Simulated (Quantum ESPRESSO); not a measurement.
# MgS (F-43m): modes at Γ and the response to a field

Aim: the zone-centre modes of MgS (F-43m).

Method: DFT LDA, scalar-relativistic, plane waves, PseudoDojo norm-conserving pseudopotentials, in Quantum ESPRESSO 7.5.

### Step 1. The structure

It takes space group F-43m (No. 216, cubic). The conventional cell has a = 5.666 Å, b = 5.666 Å, c = 5.666 Å, α = 90.00°, β = 90.00°, γ = 90.00°. Nearest to Mg lie 4 S at 2.45 Å. Nearest to S lie 4 Mg at 2.45 Å. Farther neighbours and most contacts between anions are not listed.

### Step 2. A first look

A cheap run with smearing and empty bands tells whether the crystal has a gap, which decides between fixed occupations and smearing later on.

File probe.in:

```
 &control
    calculation='scf',
    prefix='x',
    outdir='./tmp',
    pseudo_dir='./pseudo',
    tprnfor=.true.,
    tstress=.true.,
    verbosity='high',
 /
 &system
    ibrav=0,
    nat=2,
    ntyp=2,
    ecutwfc=92.0,
    occupations='smearing',
    smearing='gaussian',
    degauss=0.01,
 /
 &electrons
    conv_thr=1.0d-07,
    mixing_beta=0.7,
    electron_maxstep=100,
 /
ATOMIC_SPECIES
 Mg     24.3050  Mg.upf
 S      32.0600  S.upf
CELL_PARAMETERS angstrom
    -2.833120050    0.000000000    2.833120050
     0.000000000    2.833120050    2.833120050
    -2.833120050    2.833120050    0.000000000
ATOMIC_POSITIONS crystal
 Mg     0.000000000   0.000000000   0.000000000
 S      0.750000000   0.750000000   0.750000000
K_POINTS automatic
 6 6 6 0 0 0
```

Launch:

```bash
$ OMP_NUM_THREADS=1 mpirun -n 4 pw.x -nk 4 -in probe.in > probe.out
```

The log of the run:

```text
[banners, grids, parts of the stress and lines that vanish by symmetry left out]
Program PWSCF v.7.5
     Message from routine setup:
     using ibrav=0 with symmetry is DISCOURAGED, use correct ibrav instead
[...]
kinetic-energy cutoff     =      92.0000  Ry
     charge density cutoff     =     368.0000  Ry
     scf convergence threshold =      1.0E-07
[...]
Exchange-correlation= SLA  PW   NOGX NOGC
                           (   1   4   0   0   0   0   0)
[...]
24 Sym. Ops. (no inversion) found
[...]
(     0          1          0      )
                  (     0          0          1      )
[...]
(  0.0000000  1.0000000  0.0000000 )
                  ( -0.0000000 -0.0000000  1.0000000 )
[...]
(     1          0         -1      )
                  (     0          0         -1      )
[...]
(  0.0000000  1.0000000  0.0000000 )
[...]
(    -1          0          1      )
                  (    -1          0          0      )
[...]
( -0.0000000 -0.0000000  1.0000000 )
                  (  0.0000000 -1.0000000 -0.0000000 )
[...]
number of k points=    16  Gaussian smearing, width (Ry)=  0.0100
[...]
End of self-consistent calculation
[...]
the Fermi energy is     5.2695 ev
!    total energy              =    -140.88530478 Ry
[...]
convergence has been achieved in   7 iterations
[...]
atom    1 type  1   force =    -0.00000000   -0.00000000    0.00000000
     atom    2 type  2   force =     0.00000000    0.00000000   -0.00000000
[...]
Total force =     0.000000     Total SCF correction =     0.000000
[...]
total   stress  (Ry/bohr**3)                   (kbar)     P=      -21.20
[...]
XML data file, charge density, pseudopotentials, collected wavefunctions

   JOB DONE.
```

The job ended after 4.4 s (4 MPI ranks of Intel Xeon Platinum 8375C at 2.90GHz (Ice Lake), shared host; 17 s of CPU time).

This step gave:

```yaml
volume_per_atom: 22.74 Å³
pressure: -2.12 GPa
gap_on_the_k_mesh: 3.165 eV
```

A gap of 3.2 eV opens on this mesh, so the crystal is taken as an insulator; the start stands at -2.1 GPa.

### Step 3. Relaxation

The relaxation runs at a cutoff a fifth above that of the response, since stress converges more slowly with the basis than frequencies do. Forces and stress are brought to rest with tight thresholds.

File relax.in:

```
 &control
    calculation='vc-relax',
    prefix='x',
    outdir='./tmp',
    pseudo_dir='./pseudo',
    tprnfor=.true.,
    tstress=.true.,
    forc_conv_thr=2.0d-05,
    etot_conv_thr=1.0d-07,
    nstep=40,
 /
 &system
    ibrav=0,
    nat=2,
    ntyp=2,
    ecutwfc=110,
    occupations='fixed',
    nbnd=10,
 /
 &electrons
    conv_thr=1.0d-11,
    mixing_beta=0.7,
    electron_maxstep=100,
 /
 &ions
 /
 &cell
    press_conv_thr=0.2,
 /
ATOMIC_SPECIES
 Mg     24.3050  Mg.upf
 S      32.0600  S.upf
CELL_PARAMETERS angstrom
    -2.833120050    0.000000000    2.833120050
     0.000000000    2.833120050    2.833120050
    -2.833120050    2.833120050    0.000000000
ATOMIC_POSITIONS crystal
 Mg     0.000000000   0.000000000   0.000000000
 S      0.750000000   0.750000000   0.750000000
K_POINTS automatic
 8 8 8 0 0 0
```

Launch:

```bash
$ OMP_NUM_THREADS=1 mpirun -n 4 pw.x -nk 4 -in relax.in > relax.out
```

The log of the run:

```text
[banners, grids, parts of the stress and lines that vanish by symmetry left out]
[banner, memory and clock lines left out]
Program PWSCF v.7.5

[...]
kinetic-energy cutoff     =     110.0000  Ry
     charge density cutoff     =     440.0000  Ry
     scf convergence threshold =      1.0E-11
[...]
energy convergence thresh.=      1.0E-07
     force convergence thresh. =      2.0E-05
     press convergence thresh. =      2.0E-01
     Exchange-correlation= SLA  PW   NOGX NOGC
                           (   1   4   0   0   0   0   0)
[...]
24 Sym. Ops. (no inversion) found
[...]
number of k points=    29
[...]
End of self-consistent calculation
[...]
highest occupied, lowest unoccupied level (ev):     2.8891    6.0553
!    total energy              =    -140.88537316 Ry
[...]
convergence has been achieved in  10 iterations
[...]
atom    1 type  1   force =     0.00000000   -0.00000000    0.00000000
     atom    2 type  2   force =    -0.00000000    0.00000000   -0.00000000
     Total force =     0.000000     Total SCF correction =     0.000000
[...]
total   stress  (Ry/bohr**3)                   (kbar)     P=      -21.20
[...]
number of bfgs steps    =   0
[...]
CELL_PARAMETERS (angstrom)
[...]
ATOMIC_POSITIONS (crystal)
Mg               0.0000000000        0.0000000000       -0.0000000000
S                0.7500000000        0.7500000000        0.7500000000
[...]
New effective cutoffs (rho, wfc):  442.20  110.78
[...]
End of self-consistent calculation
[...]
highest occupied, lowest unoccupied level (ev):     2.9790    6.1984
!    total energy              =    -140.88578458 Ry
[...]
convergence has been achieved in   6 iterations
[...]
atom    1 type  1   force =     0.00000000   -0.00000000   -0.00000000
     atom    2 type  2   force =    -0.00000000    0.00000000    0.00000000
     Total force =     0.000000     Total SCF correction =     0.000000
[...]
total   stress  (Ry/bohr**3)                   (kbar)     P=      -15.37
[...]
number of bfgs steps    =   1
[...]
CELL_PARAMETERS (angstrom)
[...]
ATOMIC_POSITIONS (crystal)
Mg               0.0000000000       -0.0000000000       -0.0000000000
S                0.7500000000        0.7500000000        0.7500000000
[...]
New effective cutoffs (rho, wfc):  447.03  111.99
[...]
End of self-consistent calculation
[...]
highest occupied, lowest unoccupied level (ev):     3.1165    6.4171
!    total energy              =    -140.88614504 Ry
[...]
convergence has been achieved in   7 iterations
[...]
atom    1 type  1   force =    -0.00000000   -0.00000000   -0.00000000
     atom    2 type  2   force =     0.00000000    0.00000000   -0.00000000
     Total force =     0.000000     Total SCF correction =     0.000000
[...]
total   stress  (Ry/bohr**3)                   (kbar)     P=       -6.08
[...]
number of bfgs steps    =   2
[...]
CELL_PARAMETERS (angstrom)
[...]
ATOMIC_POSITIONS (crystal)
[...]
New effective cutoffs (rho, wfc):  450.19  112.78
[...]
End of self-consistent calculation
[...]
highest occupied, lowest unoccupied level (ev):     3.2067    6.5603
!    total energy              =    -140.88620766 Ry
[...]
convergence has been achieved in   7 iterations
[...]
atom    1 type  1   force =     0.00000000    0.00000000   -0.00000000
     atom    2 type  2   force =    -0.00000000   -0.00000000    0.00000000
     Total force =     0.000000     Total SCF correction =     0.000000
[...]
total   stress  (Ry/bohr**3)                   (kbar)     P=        0.26
[...]
number of bfgs steps    =   3
[...]
CELL_PARAMETERS (angstrom)
[...]
ATOMIC_POSITIONS (crystal)
[...]
New effective cutoffs (rho, wfc):  450.06  112.75
[...]
End of self-consistent calculation
[...]
highest occupied, lowest unoccupied level (ev):     3.2030    6.5544
!    total energy              =    -140.88620777 Ry
[...]
convergence has been achieved in   5 iterations
[...]
atom    1 type  1   force =     0.00000000    0.00000000    0.00000000
     atom    2 type  2   force =     0.00000000    0.00000000   -0.00000000
     Total force =     0.000000     Total SCF correction =     0.000000
[...]
total   stress  (Ry/bohr**3)                   (kbar)     P=       -0.00
[...]
number of bfgs steps    =   4
[...]
small trust_radius: resetting bfgs history
[...]
CELL_PARAMETERS (angstrom)
[...]
ATOMIC_POSITIONS (crystal)
[...]
New effective cutoffs (rho, wfc):  450.06  112.75
[...]
End of self-consistent calculation
[...]
highest occupied, lowest unoccupied level (ev):     3.2030    6.5545
!    total energy              =    -140.88620777 Ry
[...]
convergence has been achieved in   2 iterations
[...]
atom    1 type  1   force =    -0.00000000    0.00000000   -0.00000000
     atom    2 type  2   force =     0.00000000   -0.00000000    0.00000000
     Total force =     0.000000     Total SCF correction =     0.000000
[...]
total   stress  (Ry/bohr**3)                   (kbar)     P=       -0.00
[...]
bfgs converged in   6 scf cycles and   5 bfgs steps
[...]
End of BFGS Geometry Optimization
     Final enthalpy           =    -140.8862077711 Ry
     File ./tmp/x.bfgs deleted, as requested
[...]
CELL_PARAMETERS (angstrom)
[...]
ATOMIC_POSITIONS (crystal)
Mg               0.0000000000       -0.0000000000       -0.0000000000
S                0.7500000000        0.7500000000        0.7500000000
[...]
Final scf calculation at the relaxed structure.
[...]
kinetic-energy cutoff     =     110.0000  Ry
     charge density cutoff     =     440.0000  Ry
     scf convergence threshold =      1.0E-13
[...]
press convergence thresh. =      2.0E-01
     Exchange-correlation= SLA  PW   NOGX NOGC
                           (   1   4   0   0   0   0   0)
[...]
24 Sym. Ops. (no inversion) found
[...]
number of k points=    29
[...]
c_bands:  1 eigenvalues not converged
     c_bands:  1 eigenvalues not converged
     c_bands:  1 eigenvalues not converged
[...]
End of self-consistent calculation
[...]
highest occupied, lowest unoccupied level (ev):     3.2030    6.5545
!    total energy              =    -140.88620604 Ry
[...]
convergence has been achieved in  11 iterations
[...]
atom    1 type  1   force =     0.00000000   -0.00000000    0.00000000
     atom    2 type  2   force =     0.00000000    0.00000000   -0.00000000
     Total force =     0.000000     Total SCF correction =     0.000000
[...]
total   stress  (Ry/bohr**3)                   (kbar)     P=        0.01
[...]
XML data file, charge density, pseudopotentials, collected wavefunctions
```

It took 41 s on 4 MPI ranks; 2.7 min of CPU time.

Step by step:

| step | energy less that of the first step (eV) | largest force (eV/Å) | pressure (GPa) | volume (Å³) |
| --- | --- | --- | --- | --- |
| 1 | 0.0000 | 0.0000 | -2.12 | 45.48 |
| 2 | -0.0056 | 0.0000 | -1.54 | 44.99 |
| 3 | -0.0105 | 0.0000 | -0.61 | 44.26 |
| 4 | -0.0114 | 0.0000 | 0.03 | 43.80 |
| 5 | -0.0114 | 0.0000 | 0.00 | 43.82 |
| 6 | -0.0114 | 0.0000 | 0.00 | 43.82 |
| 7 | -0.0113 | 0.0000 | 0.00 | 43.82 |

| conventional cell, symmetrised | before | after | change |
| --- | --- | --- | --- |
| a (Å) | 5.666 | 5.596 | -1.2 % |
| b (Å) | 5.666 | 5.596 | -1.2 % |
| c (Å) | 5.666 | 5.596 | -1.2 % |
| volume (Å³/atom) | 22.74 | 21.91 | -3.7 % |

The relaxed structure:

```
Mg S
1.0
    -2.79816    0.00000    2.79816
     0.00000    2.79816    2.79816
    -2.79816    2.79816    0.00000
Mg S
1 1
Direct
  0.00000 0.00000 0.00000
  0.75000 0.75000 0.75000
```

The last row of the table of steps is pw.x's closing run on a basis chosen anew for the final cell, so its energy can jump.

Numbers from this step:

```
volume per atom   : 21.91 Å³
pressure          : 0.001 GPa
gap on the k-mesh : 3.352 eV
```

The volume changes by -3.7 % from the cell with which this run began.

### Step 4. Self-consistent run for the response

Perturbation theory inherits every error of the wavefunctions, so the threshold is set near the limit of the arithmetic. With a gap, occupations are fixed, which also allows the response to an electric field.

File scf.in:

```
 &control
    calculation='scf',
    prefix='x',
    outdir='./tmp',
    pseudo_dir='./pseudo',
    tprnfor=.true.,
    tstress=.true.,
 /
 &system
    ibrav=0,
    nat=2,
    ntyp=2,
    ecutwfc=92.0,
    occupations='fixed',
    nbnd=10,
 /
 &electrons
    conv_thr=1.0d-12,
    mixing_beta=0.7,
    electron_maxstep=100,
 /
ATOMIC_SPECIES
 Mg     24.3050  Mg.upf
 S      32.0600  S.upf
CELL_PARAMETERS angstrom
    -2.798157245    0.000000000    2.798157245
     0.000000000    2.798157245    2.798157245
    -2.798157245    2.798157245    0.000000000
ATOMIC_POSITIONS crystal
 Mg     0.000000000   0.000000000   0.000000000
 S      0.750000000   0.750000000   0.750000000
K_POINTS automatic
 8 8 8 0 0 0
```

Launch:

```bash
$ OMP_NUM_THREADS=1 mpirun -n 4 pw.x -nk 4 -in scf.in > scf.out
```

The log of the run:

```text
[banners, grids, parts of the stress and lines that vanish by symmetry left out]
[banner, memory and clock lines left out]
Program PWSCF v.7.5

[...]
kinetic-energy cutoff     =      92.0000  Ry
     charge density cutoff     =     368.0000  Ry
     scf convergence threshold =      1.0E-12
[...]
Exchange-correlation= SLA  PW   NOGX NOGC
                           (   1   4   0   0   0   0   0)
[...]
24 Sym. Ops. (no inversion) found
[...]
number of k points=    29
[...]
End of self-consistent calculation
[...]
highest occupied, lowest unoccupied level (ev):     3.2031    6.5545
!    total energy              =    -140.88618453 Ry
[...]
convergence has been achieved in  11 iterations
[...]
atom    1 type  1   force =     0.00000000    0.00000000   -0.00000000
     atom    2 type  2   force =     0.00000000    0.00000000   -0.00000000
     Total force =     0.000000     Total SCF correction =     0.000000
[...]
total   stress  (Ry/bohr**3)                   (kbar)     P=       -0.04
[...]
XML data file, charge density, pseudopotentials, collected wavefunctions
```

Wall time 7.4 s (4 MPI ranks).

Numbers from this step:

```yaml
pressure: -0.004 GPa
gap_on_the_k_mesh: 3.351 eV
```

The cell stands at -0.004 GPa, close enough for phonons.

[end of part 1 of 4]

[Host names and launcher messages were left out of these logs when they were recorded.]

[Logs are printed without paths, hosts, clocks, repeated set-up lines and the standing remarks that a program may print on its own settings, such as how far it seeks lower states.]

[Hosts, paths, dates, database ids (printed as entryN), source tags and the programs' standing remarks are cut or masked in the printed files.]
